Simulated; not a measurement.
## GeH (chair monolayer): band gap by G0W0 on PBE

Wanted: the gap of GeH (chair monolayer) with a many-body correction, and the time that it takes.

Calculated with an electronic-structure code; PBE, then G0W0 on it, plane waves, PAW.

This is a report of a sequence of runs, with most program output left out.

**1. Set-up**

The cell holds 4 atoms: 2 Ge and 2 H. Cell: a = 4.090 Å, b = 4.090 Å, c = 34.900 Å, α = 90.0°, β = 90.0°, γ = 120.0°. Vacuum lies along c.

The start is a generated structure, not a measured one. The Coulomb interaction is cut off across the vacuum.

**2. Relaxing the structure**

The structure is relaxed first.

This step: DFT, PBE-D3(BJ), plane waves, PAW; PAW set soft_1.

input.yaml reads:

```yaml
crystal:
  lattice:
    - [4.09, 0.0, 0.0]
    - [-2.045, 3.5420439015, 0.0]
    - [0.0, 0.0, 34.9]
  atoms:
    - { symbol: Ge, position: [0.3333333333, 0.6666666667, 0.5106017192] }
    - { symbol: Ge, position: [0.6666666667, 0.3333333333, 0.4893982808] }
    - { symbol: H, position: [0.3333333333, 0.6666666667, 0.5553008596] }
    - { symbol: H, position: [0.6666666667, 0.3333333333, 0.4446991404] }
  periodic: [true, true, false]
kpoints:
  mp_grid: { grid: [6, 6, 1] }
hamiltonian:
  xc: pbe
  dispersion: d3bj
  pseudopotentials: { kind: paw, paw: { folder: soft_1 } }
scf:
  occupations: { method: fermi_dirac, width: 0.02 }
relax:
  f_tol: 0.01
  max_steps: 100
  cell: {}
```

On the command line:

```bash
dft run input.yaml --threads 4 --pin off --max-ram 17510MiB --backend cpu --events-out ev --progress --plain --runs-dir out
```

The job ended after 2.5 s (4 threads of AMD EPYC 9R45, shared host; peak memory 0.77 GiB).

Relaxation path:

| step | energy less that of the first step (eV) | largest force component (eV/Å) | volume (Å³) |
| --- | --- | --- | --- |
| 1 | 0.0000 | 0.1338 | 505.59 |
| 2 | -0.0070 | 0.0622 | 500.50 |
| 3 | -0.0097 | 0.0203 | 494.55 |
| 4 | -0.0098 | 0.0045 | 494.08 |
| 5* | -0.0091 | 0.0050 | 494.08 |

Relaxation steps marked * repeat the geometry before them on a plane-wave basis chosen anew for their cell, so energy and pressure can jump there.

Forces are held to the 12 operations that the run works with; a distortion that breaks them can't arise in this run.

| cell as run | before | after | change |
| --- | --- | --- | --- |
| a (Å) | 4.090 | 4.043 | -1.1 % |
| b (Å) | 4.090 | 4.043 | -1.1 % |

**3. The PBE band structure**

Levels along a band path and on the mesh show where this functional puts the band edges.

This step: DFT, PBE, plane waves, PAW; PAW set soft_1.

The cell differs from the one that the last finished run ended in (c 34.900 → 30.900 Å).

input.yaml reads:

```yaml
crystal:
  lattice:
    - [4.0431653159, 0.0, 0.0]
    - [-2.0215826579, 3.5014838753, 0.0]
    - [0.0, 0.0, 30.9]
  atoms:
    - { symbol: Ge, position: [0.3333333333, 0.6666666667, 0.5119965638] }
    - { symbol: Ge, position: [0.6666666667, 0.3333333333, 0.4880034362] }
    - { symbol: H, position: [0.3333333333, 0.6666666667, 0.5621445793] }
    - { symbol: H, position: [0.6666666667, 0.3333333333, 0.4378554207] }
  periodic: [true, true, false]
kpoints:
  mp_grid: { grid: [6, 6, 1] }
  band_path:
    path:
      - [0, 0, 0]
      - [0.5, 0, 0]
      - [0.3333333333333, 0.3333333333333, 0]
      - [0, 0, 0]
    npoints: 10
hamiltonian:
  xc: pbe
  pseudopotentials: { kind: paw, paw: { folder: soft_1 } }
scf:
  occupations: { method: fermi_dirac, width: 0.02 }
  n_extra_bands: 5
output:
  eigenvalues: true
  forces: true
  stress: true
  write_density: true
  write_potential: true
  elf: true
  volumetric_format: npy
```

It took 1.2 s on 4 threads; peak memory 0.73 GiB; 4.3 s of CPU time.

Numbers from this step:

```
filled bands                    : 15
gap                             : 1.104 eV
valence top at                  : Γ
conduction bottom at            : Γ
least direct gap                : 1.104 eV
cell height                     : 30.90 Å
thickness between outer atoms   : 3.841 Å
ionisation potential (top face) : 4.884 eV
electron affinity (top face)    : 3.780 eV
```

Over mesh and path the gap is 1.104 eV, direct, at k = Γ. The program's warnings for this run: xc potential rough in thin density.

The electronic bands at the labelled points (eV, zero at the top of the highest nominally filled band):

| point | band 12 | band 13 | band 14 | band 15 | band 16 | band 17 | band 18 | band 19 |
| --- | --- | --- | --- | --- | --- | --- | --- | --- |
| Γ | -6.24 | -2.50 | 0.00 | 0.00 | 1.10 | 3.78 | 4.15 | 4.15 |
| halfway | -6.46 | -2.95 | -2.55 | -0.91 | 2.29 | 4.29 | 4.45 | 5.50 |
| M | -7.71 | -3.64 | -2.81 | -1.52 | 1.96 | 3.78 | 4.70 | 6.62 |
| halfway | -7.85 | -3.50 | -2.87 | -2.46 | 3.60 | 3.96 | 4.88 | 5.31 |
| K | -8.43 | -3.25 | -3.07 | -3.07 | 4.32 | 4.56 | 4.56 | 6.85 |
| halfway | -6.59 | -3.06 | -2.65 | -1.58 | 3.75 | 3.79 | 4.45 | 5.32 |
| Γ | -6.24 | -2.50 | 0.00 | 0.00 | 1.10 | 3.78 | 4.15 | 4.15 |

Electrostatic potential energy in the ca plane at fractional y = 0.333, with atoms of Ge and H within 0.2 Å of it. With pseudopotentials it is smooth inside the atoms' cores, unlike the true potential.

Ten even steps from '0' (-24 eV) to '9' (0 eV), each cell a mean:
```
99999999999999999999998655788999999999999999
99999999999999999999885100278999999999999999
99999999999999999996242000048999999999999999
99999999999999999983011000038999999999999999
99999999999999999996352000058999999999999999
99999999999999999999886201378999999999999999
99999999999999999999998766788999999999999999
99999999999999999999999887778999999999999999
99999999999999999999999987778899999999999999
99999999999999999999999987778899999999999999
99999999999999999999999887788999999999999999
```
Columns run along c (16.0 Å, from fractional 0.20 to 0.72 of the cell; values clipped at the 3rd and 97th percentile), rows up along a (4.0 Å). Atoms in or near the plane, at fractional coordinates: Ge at (0.49, 0.67), H at (0.44, 0.67).

Valence density in the ca plane at fractional y = 0.333, with atoms of Ge and H within 0.2 Å of it. It is the smooth field of the valence electrons, not physical close to the nuclei.

Ten steps, logarithmic in the rise over the least value, from '0' (0 e/Å³) to '9' (33 e/Å³), each cell a mean:
```
00000000000000000000000111110000000000000000
00000000000000000000111233210000000000000000
00000000000000000001222587310000000000000000
00000000000000000002332699410000000000000000
00000000000000000001222477310000000000000000
00000000000000000000011222110000000000000000
00000000000000000000000111110000000000000000
00000000000000000000000001100000000000000000
00000000000000000000000001100000000000000000
00000000000000000000000001100000000000000000
00000000000000000000000001100000000000000000
```
Columns run along c (16.0 Å, from fractional 0.20 to 0.72 of the cell), rows up along a (4.0 Å). Atoms in or near the plane, at fractional coordinates: Ge at (0.49, 0.67), H at (0.44, 0.67).

**4. The quasiparticle correction**

G0W0 replaces the xc potential by a self-energy built once from the orbitals of the start. Levels are corrected in the window of bands that the input names, at points of the mesh.

This step: G0W0 on PBE, plane waves, PAW; PAW set soft_1.

input.yaml, the sections that differ from step 3:

```yaml
kpoints:
  mp_grid: { grid: [3, 3, 1] }
scf:
  occupations: { method: fixed }
  convergence: { dr2_threshold: 1.0e-10 }
gw:
  n_empty_bands: 351
  ecut_chi: 50.0
  qp_bands: [v2, c2]
  qp_kpoints: band_edges
  screening: { model: contour_deformation }
# crystal, hamiltonian: as in step 3
# output: removed
```

The job ended after 6.4 s (4 threads; peak memory 1.8 GiB).

Numbers from this step:

| Item | Value |
| --- | --- |
| bands summed | 366 |
| plane waves in the screening matrix | 365 |
| q-points in the mesh | 9 |
| G0W0 gap over the corrected points | 1.766 eV |
| k of the valence top | 0, 0, 0 |
| k of the conduction bottom | 0, 0, 0 |
| starting gap on the mesh | 1.079 eV |
| Z at the valence top | 0.6805 |
| Z at the conduction bottom | 0.6855 |
| least direct G0W0 gap over the corrected points | 1.766 eV |

Over 2 of 3 irreducible mesh points the G0W0 gap is 1.766 eV, direct, at k = Γ. The PBE gap of this run on the mesh is 1.079 eV. The two states that bound the G0W0 gap lie that far apart at the start, so the correction of the gap is 1.766 − 1.079 = +0.687 eV. The start of this run differs from the step before in mesh (6×6×1 and 3×3×1).

Labels follow the order of the start: v1 is the top filled band, c1 the lowest empty one; levels that stay degenerate share a row, the window can cut a multiplet, doubted levels are not marked in this list, bands outside the window were not corrected, and the list may be a part of the corrected levels. Levels before and after the correction, in eV, zero at the valence-band top of each column:

|  | conduction bottom | valence top |
| --- | --- | --- |
| Kohn-Sham | 1.08 | 0.00 |
| G0W0 | 1.77 | 0.00 |

|  | level | occupation | energy (eV) |
| --- | --- | --- | --- |
| Kohn-Sham | Γ v2-v1 | 2 | 0.000 |
| Kohn-Sham | Γ c1 | 0 | 1.079 |
| Kohn-Sham | Γ c2 | 0 | 3.721 |
| G0W0 | Γ v2-v1 | 2 | 0.000 |
| G0W0 | Γ c1 | 0 | 1.766 |
| G0W0 | Γ c2 | 0 | 4.031 |

The parts of the quasiparticle energy for the two states that bound the G0W0 gap, in eV on the run's own scale (QP = start + Σx + Σc − Vxc, with Σc at the quasiparticle energy):

| edge | k | band | start | Σx | Σc | Vxc | Z | QP |
| --- | --- | --- | --- | --- | --- | --- | --- | --- |
| valence top | Γ | 14 | −4.803 | −15.914 | 1.859 | −13.902 | 0.680 | −4.956 |
| conduction bottom | Γ | 16 | −3.724 | −9.629 | −3.780 | −13.944 | 0.685 | −3.189 |

**5. Spin-orbit coupling**

This run has two-component orbitals with spin-orbit coupling.

This step: DFT, PBE with spin-orbit coupling, plane waves, PAW; PAW set soft_1.

input.yaml reads:

```yaml
crystal:
  lattice:
    - [4.0431653159, 0.0, 0.0]
    - [-2.0215826579, 3.5014838753, 0.0]
    - [0.0, 0.0, 30.9]
  atoms:
    - { symbol: Ge, position: [0.3333333333, 0.6666666667, 0.5119965638] }
    - { symbol: Ge, position: [0.6666666667, 0.3333333333, 0.4880034362] }
    - { symbol: H, position: [0.3333333333, 0.6666666667, 0.5621445793] }
    - { symbol: H, position: [0.6666666667, 0.3333333333, 0.4378554207] }
  periodic: [true, true, false]
kpoints:
  mp_grid: { grid: [6, 6, 1] }
  band_path:
    path: [[0.0, 0.0, 0.0], [0.5, 0.0, 0.0], [0.3333333333, 0.3333333333, 0.0]]
    npoints: 1
hamiltonian:
  xc: pbe
  pseudopotentials: { kind: paw_fr, paw: { folder: soft_1 } }
scf:
  occupations: { method: fermi_dirac, width: 0.02 }
  n_extra_bands: 10
magnetization:
  noncollinear: true
  spin_orbit: true
output:
  eigenvalues: true
  forces: true
  stress: true
```

Run time: 3.9 s. Hardware: 4 threads; peak memory 1.5 GiB; 15 s of CPU time.

This step gave:

- gap: 1.010 eV
- valence top at: Γ
- conduction bottom at: Γ
- least direct gap: 1.010 eV
- cell height: 30.90 Å
- thickness between outer atoms: 3.841 Å
- ionisation potential (top face): 4.790 eV
- electron affinity (top face): 3.779 eV

Over mesh and listed points the gap is 1.010 eV, direct, at k = Γ. PBE+SOC against PBE: 1.010 − 1.104 = −0.094 eV, with the same mesh, set of files (read in its fully relativistic form for the spin-orbit run) and cutoff, and both edges at the same k points. The spin-orbit run sees mesh and listed points alone, so its gap is an upper bound: the coupling can move an edge off these points, and the change over the zone, its sign included where it is small, is not known.

**6. Side by side**

Each gap is the least one over the points named; times are wall times on shared hosts, not benchmarks. A G0W0 time includes the run's own self-consistent start. Runs with listed points see these and the mesh alone, so an edge that moves elsewhere is missed. Rows marked * are further runs, not shown as steps, whose inputs differ from the G0W0 step on the same start in the columns given; solver thresholds can differ too.

| level | mesh | files, cutoff | bands summed, screening | points | gap (eV) | valence top | conduction bottom | least direct gap (eV) | time |
| --- | --- | --- | --- | --- | --- | --- | --- | --- | --- |
| PBE | 6×6×1 | soft_1 PAW, 420 eV | - | mesh and path | 1.104 | Γ | Γ | 1.104 | 1.2 s |
| PBE+SOC | 6×6×1 | soft_1 PAW, 420 eV | - | mesh and listed points | 1.010 | Γ | Γ | 1.010 | 3.9 s |
| G0W0@PBE* | 3×3×1 | soft_1 PAW, 420 eV | 162, 28 eV | 2 of 3 irreducible mesh points | 1.624 | Γ | Γ | 1.624 | 2.5 s |
| G0W0@PBE | 3×3×1 | soft_1 PAW, 420 eV | 366, 50 eV | 2 of 3 irreducible mesh points | 1.766 | Γ | Γ | 1.766 | 6.4 s |

**7. What came out**

| Property | Result |
| --- | --- |
| PBE gap over mesh and path | 1.104 eV, direct, at k = Γ |
| G0W0@PBE gap over 2 of 3 irreducible mesh points | 1.766 eV, direct, at k = Γ |
| PBE+SOC gap over mesh and listed points | 1.010 eV |
| GW settings | 3×3×1 mesh, 351 empty bands, screening to 50 eV, PAW set soft_1 files |
| known limits | finite bands, screening cutoff and k mesh; no spin-orbit coupling in G0W0; screening cutoff under 40 eV in some runs |

In words: Over 2 of 3 irreducible mesh points the G0W0 gap is 1.766 eV, direct, at k = Γ. The PBE gap of this run on the mesh is 1.079 eV. The two states that bound the G0W0 gap lie that far apart at the start, so the correction of the gap is 1.766 − 1.079 = +0.687 eV. The valence state moves by −4.956 − (−4.803) = −0.153 eV and the conduction state by −3.189 − (−3.724) = +0.535 eV, on the run's own scale; with 162 bands the edge states move by +0.161 and +0.706 eV, so the split between the edges depends on the bands and cutoff. Both edges that PBE shows over mesh and path lie at k points where levels were corrected. Levels at other points were not corrected, so a lower G0W0 gap elsewhere in the zone is not ruled out. From 162 bands and 28 eV to 366 bands and 50 eV the gap moves by 1.766 − 1.624 = +0.142 eV; bands and screening cutoff rise together, so their parts are not told apart. Two runs can't test a law of convergence, so the limit is not known. PBE+SOC against PBE: 1.010 − 1.104 = −0.094 eV, with the same mesh, set of files (read in its fully relativistic form for the spin-orbit run) and cutoff, and both edges at the same k points. The spin-orbit run sees mesh and listed points alone, so its gap is an upper bound: the coupling can move an edge off these points, and the change over the zone, its sign included where it is small, is not known. What spin-orbit coupling does to the G0W0 levels was not computed, so no sum with the G0W0 gap is formed. The G0W0 runs are scalar-relativistic. No pair of G0W0 runs that differ in the mesh alone is shown (3×3×1 is a supercell whose nearest images lie 12 Å apart), so the error from the mesh is not known here. G0W0 is shown with one set of atomic data (soft_1 PAW), so the error from the files is not known here. A screening cutoff under 40 eV is crude: G0W0@PBE with 162 bands at 28 eV.

[Paths, hosts, dates, memory and timing lines, banners, echoed tables and standing remarks are left out of the program output.]

[Logs are printed without paths, hosts, clocks, repeated set-up lines and the standing remarks that a program may print on its own settings, such as how far it seeks lower states.]

[Runs of the session that timed out or met a known fault of the program may be left out.]

[Cells called generated may have been cut or substituted from an entry of the Crystallography Open Database or the Materials Project.]

[Hosts, paths, dates, database ids (printed as entryN), source tags and the programs' standing remarks are cut or masked in the printed files.]
